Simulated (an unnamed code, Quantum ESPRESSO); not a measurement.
# Work-function anisotropy of Ag, part 4 of 6

Aim: the work function of the low-index faces of Ag, their order, and how far the functional matters.

Quantum ESPRESSO 7.5; plane-wave DFT, PBE, GBRV ultrasoft pseudopotentials; geometry and cross-check by the unnamed code with PAW datasets.

So far. Step 7 (Geometry from the unnamed code of (100)): The relaxation lowers the energy by 3 meV an atom. Held were the atoms numbered 3; the forces quoted are those on the free ones. Step 11 (Electrostatic potential of (100)): On (100) the work function under PBEsol lies +0.13 eV from PBE's.

## 12. Geometry from the unnamed code of (110)

Level of this step: plane-wave DFT, PBE, unnamed-code PAW (unnamed code).

System of this step: Ag(110), 7 layers. The cell holds 7 atoms: 7 Ag. Its edges and angles: a = 4.090 Å, b = 2.892 Å, c = 24.676 Å, α = 90.0°, β = 90.0°, γ = 90.0°. It derives from Ag. Vacuum lies along c.

Contents of input.yaml:

```yaml
crystal:
  lattice:
    - [4.09, 0.0, 0.0]
    - [0.0, 2.8920667351, 0.0]
    - [0.0, 0.0, 24.6762002052]
  atoms:
    - { symbol: Ag, position: [0.0, 0.0, 0.3241990231] }
    - { symbol: Ag, position: [0.5, 0.5, 0.3827993487] }
    - { symbol: Ag, position: [0.0, 0.0, 0.4413996744] }
    - { symbol: Ag, position: [0.5, 0.5, 0.5] }
    - { symbol: Ag, position: [0.0, 0.0, 0.5586003256] }
    - { symbol: Ag, position: [0.5, 0.5, 0.6172006513] }
    - { symbol: Ag, position: [0.0, 0.0, 0.6758009769] }
kpoints:
  mp_grid: { grid: [8, 10, 1] }
hamiltonian:
  xc: pbe
scf:
  occupations: { method: fermi_dirac, width: 0.1 }
  convergence: { dr2_threshold: 1.0e-08 }
efield:
  axis: 3
  dipole_correction: true
  ramp_position: 0.97
  ramp_width: 0.04
relax:
  f_tol: 0.01
  constraints: [{ sites: [2, 3, 4] }]
output:
  write_potential: true
  write_density: true
  volumetric_format: npy
```

Run with:

```
dft run input.yaml --threads 4 --pin off --max-ram 8192MiB --backend cpu --events-out ev --progress --plain --runs-dir out
```

Numbers of over 12 decimals in the logs are rounded to 6 here.

What it wrote:

```text
[...]
Crystal: 7 atoms, lattice volume = 291.884 Å³
Basis set: ecut = 420 eV, 5687 PW (Γ), exchange–correlation on 60×40×360 points (8 copies of the dense FFT grid, shifted against one another)
Bands: 80, of which v1, the nominal top of the filled ones, is band 67 counted from 1 (66 counted from 0)
Symmetry: 4 space group operations
k-points: 30 of 80
[...]
SCF iter   1: F=—  HF=-53132.524898 eV  |F-HF|=—  |Δ(HF+E_count)|=         —  Δρ=1.03e-3  dr2=2.86e-3  ethr=1.77e-3  p=0.000 e·Å  D=1.47e-4 V/Å  ΔV_dip=-0.00 eV  dr2_dipole=4.45e-6  V_vac-E_F(+/−)=4.11/4.11 eV  ⟨swp⟩=7.1  Hψ=9594  notcnv=0  defer=48
[...]
SCF iter   8: F=-53132.531997 eV  HF=-53132.531997 eV  |F-HF|=6.40e-10  |Δ(HF+E_count)|=   1.38e-8  Δρ=6.33e-7  dr2=1.17e-9  ethr=7.52e-12  p=0.000 e·Å  D=3.17e-7 V/Å  ΔV_dip=-0.00 eV  dr2_dipole=3.82e-14  V_vac-E_F(+/−)=4.15/4.15 eV  ⟨swp⟩=8.5  Hψ=14027  notcnv=0
SCF 1 converged in 8 iterations: F = -53132.531997 eV  dr2 = 1.17e-9
[...]
relax step   1: F+E_penalty+E_count = -53132.53199676 eV  Δ(F+E_penalty+E_count) = +0.000e0 eV  max|allowed force component| = 3.286e-1 eV/Å  Δτ_max = 0.0000 Å  (8 SCF iters, accepted)
[...]
SCF iter   8: F=-53132.557405 eV  HF=-53132.557405 eV  |F-HF|=9.46e-9  |Δ(HF+E_count)|=   2.61e-8  Δρ=1.05e-6  dr2=3.33e-9  ethr=7.52e-12  p=0.000 e·Å  D=1.81e-7 V/Å  ΔV_dip=-0.00 eV  dr2_dipole=3.97e-13  V_vac-E_F(+/−)=4.16/4.16 eV  ⟨swp⟩=8.8  Hψ=14305  notcnv=0
SCF 2 converged in 8 iterations: F = -53132.557405 eV  dr2 = 3.33e-9
relax step   2: F+E_penalty+E_count = -53132.55740462 eV  Δ(F+E_penalty+E_count) = -2.541e-2 eV  max|allowed force component| = 7.162e-2 eV/Å  Δτ_max = 0.1205 Å  (8 SCF iters, accepted)
SCF iter   1: F=—  HF=-53132.560280 eV  |F-HF|=—  |Δ(HF+E_count)|=         —  Δρ=7.77e-4  dr2=1.60e-3  ethr=1.09e-5  p=0.000 e·Å  D=2.29e-7 V/Å  ΔV_dip=-0.00 eV  dr2_dipole=1.05e-11  V_vac-E_F(+/−)=4.16/4.16 eV  ⟨swp⟩=3.3  Hψ=5867  notcnv=0  defer=134
[...]
SCF iter   7: F=-53132.559837 eV  HF=-53132.559837 eV  |F-HF|=3.78e-9  |Δ(HF+E_count)|=   2.47e-8  Δρ=1.12e-6  dr2=3.81e-9  ethr=7.52e-12  p=0.000 e·Å  D=1.62e-7 V/Å  ΔV_dip=-0.00 eV  dr2_dipole=6.18e-15  V_vac-E_F(+/−)=4.16/4.16 eV  ⟨swp⟩=8.7  Hψ=14673  notcnv=0
SCF 3 converged in 7 iterations: F = -53132.559837 eV  dr2 = 3.81e-9
relax step   3: F+E_penalty+E_count = -53132.55983675 eV  Δ(F+E_penalty+E_count) = -2.432e-3 eV  max|allowed force component| = 4.959e-3 eV/Å  Δτ_max = 0.0302 Å  (7 SCF iters, accepted)
[...]
SCF converged after 7 iterations
Free energy (F): -53132.559837 eV
[...]
Internal energy: -53132.484856 eV  (E = F + TS)
E sigma→0 (E₀):  -53132.522347 eV
Entropy (-TS):   -0.074980 eV (-10.711 meV/atom)
Fermi energy:    4.652537 eV
Dipole field:    D = 0.000000 V/Å  (p = 0.000000 e·Å, saw-weighted, corrected)
Work function:   Φ+ = 4.1568 eV   Φ− = 4.1568 eV
[...]
--- Forces (eV/Å), atoms counted from 1 ---
  atom   1  Ag     0.00000000     0.00000000     0.00178920
  atom   2  Ag    -0.00000000     0.00000000    -0.00495865
  atom   3  Ag    -0.00000000     0.00000000    -0.13914670
  atom   4  Ag     0.00000000     0.00000000     0.00000009
  atom   5  Ag     0.00000000     0.00000000     0.13914681
  atom   6  Ag     0.00000000     0.00000000     0.00495853
  atom   7  Ag    -0.00000000     0.00000000    -0.00178927
  max |Σ_I F_I| component: 2.46e-8 eV/Å
--- Band table (eV; the first three rows and the last of 30) ---
  k-point 0: bands = [... 63 lower, 1.8035, 1.8706, 1.9025, 3.2757, 5.0248, 6.9733, 7.0296, 8.3722, ... 9 higher]
  k-point 1: bands = [... 63 lower, 1.7563, 1.8890, 1.9130, 3.4288, 5.2332, 7.2344, 7.4349, 8.5597, ... 9 higher]
  k-point 2: bands = [... 63 lower, 1.8538, 1.8837, 2.0700, 3.8814, 5.8093, 7.7983, 8.6142, 9.1020, ... 9 higher]
  k-point 29: bands = [... 63 lower, 4.9335, 5.0323, 6.3762, 6.5796, 8.1222, 8.3264, 8.3863, 8.4984, ... 9 higher]
--- Relaxed structure (3 steps of the walk, 3 accepted, 0 SCFs on fresh bases) ---
  F+E_penalty+E_count = -53132.55983675 eV   max|allowed force component| = 4.959e-3 eV/Å
  atoms:
    - { symbol: Ag, position: [-8.219426307863035e-19, 0.0, 0.323381] }
    - { symbol: Ag, position: [0.5, 0.5, 0.379141] }
    - { symbol: Ag, position: [0.0, 0.0, 0.441400] }
    - { symbol: Ag, position: [0.5, 0.5, 0.500000] }
    - { symbol: Ag, position: [0.0, 0.0, 0.558600] }
    - { symbol: Ag, position: [0.5, 0.5, 0.620859] }
    - { symbol: Ag, position: [8.219447153089908e-19, 0.0, 0.676619] }
```

The job ended after 45 s (4 threads of Arm Neoverse V2, shared host; peak memory 1 GiB).

The steps of the relaxation:

```csv
step,energy less that of the first step (eV),largest force component (eV/Å)
1,0.0000,0.3286
2,-0.0254,0.0716
3,-0.0278,0.0050
```

The atoms that moved most (Å):

```csv
atom,dx,dy,dz,length
Ag6,0.000,0.000,0.090,0.090
Ag2,0.000,0.000,-0.090,0.090
Ag7,0.000,0.000,0.020,0.020
Ag1,0.000,0.000,-0.020,0.020
```

The relaxation lowers the energy by 4 meV an atom. Held were the atoms numbered 3, 4 and 5; the forces quoted are those on the free ones.

This step gave:

| Quantity | Value |
| --- | --- |
| free energy | -53132.5598 eV |
| energy at zero smearing | -53132.5223 eV |
| smearing term TS | 0.07498 eV |
| Fermi energy | 4.653 eV |
| symmetry operations | 4 |
| work function of the upper face | 4.157 eV |
| work function of the lower face | 4.157 eV |
| dipole along the normal | 1.20e-7 e·Å |

[end of part 4 of 6]

[Logs are printed without paths, hosts, clocks, repeated set-up lines and the standing remarks that a program may print on its own settings, such as how far it seeks lower states.]

[Hosts, paths, dates, database ids (printed as entryN), source tags and the programs' standing remarks are cut or masked in the printed files.]

[Maps of the electrostatic potential energy from the unnamed code leave out the sawtooth potential of an applied field or a dipole correction, so their vacuum need not be flat; planar profiles and work functions include it.]
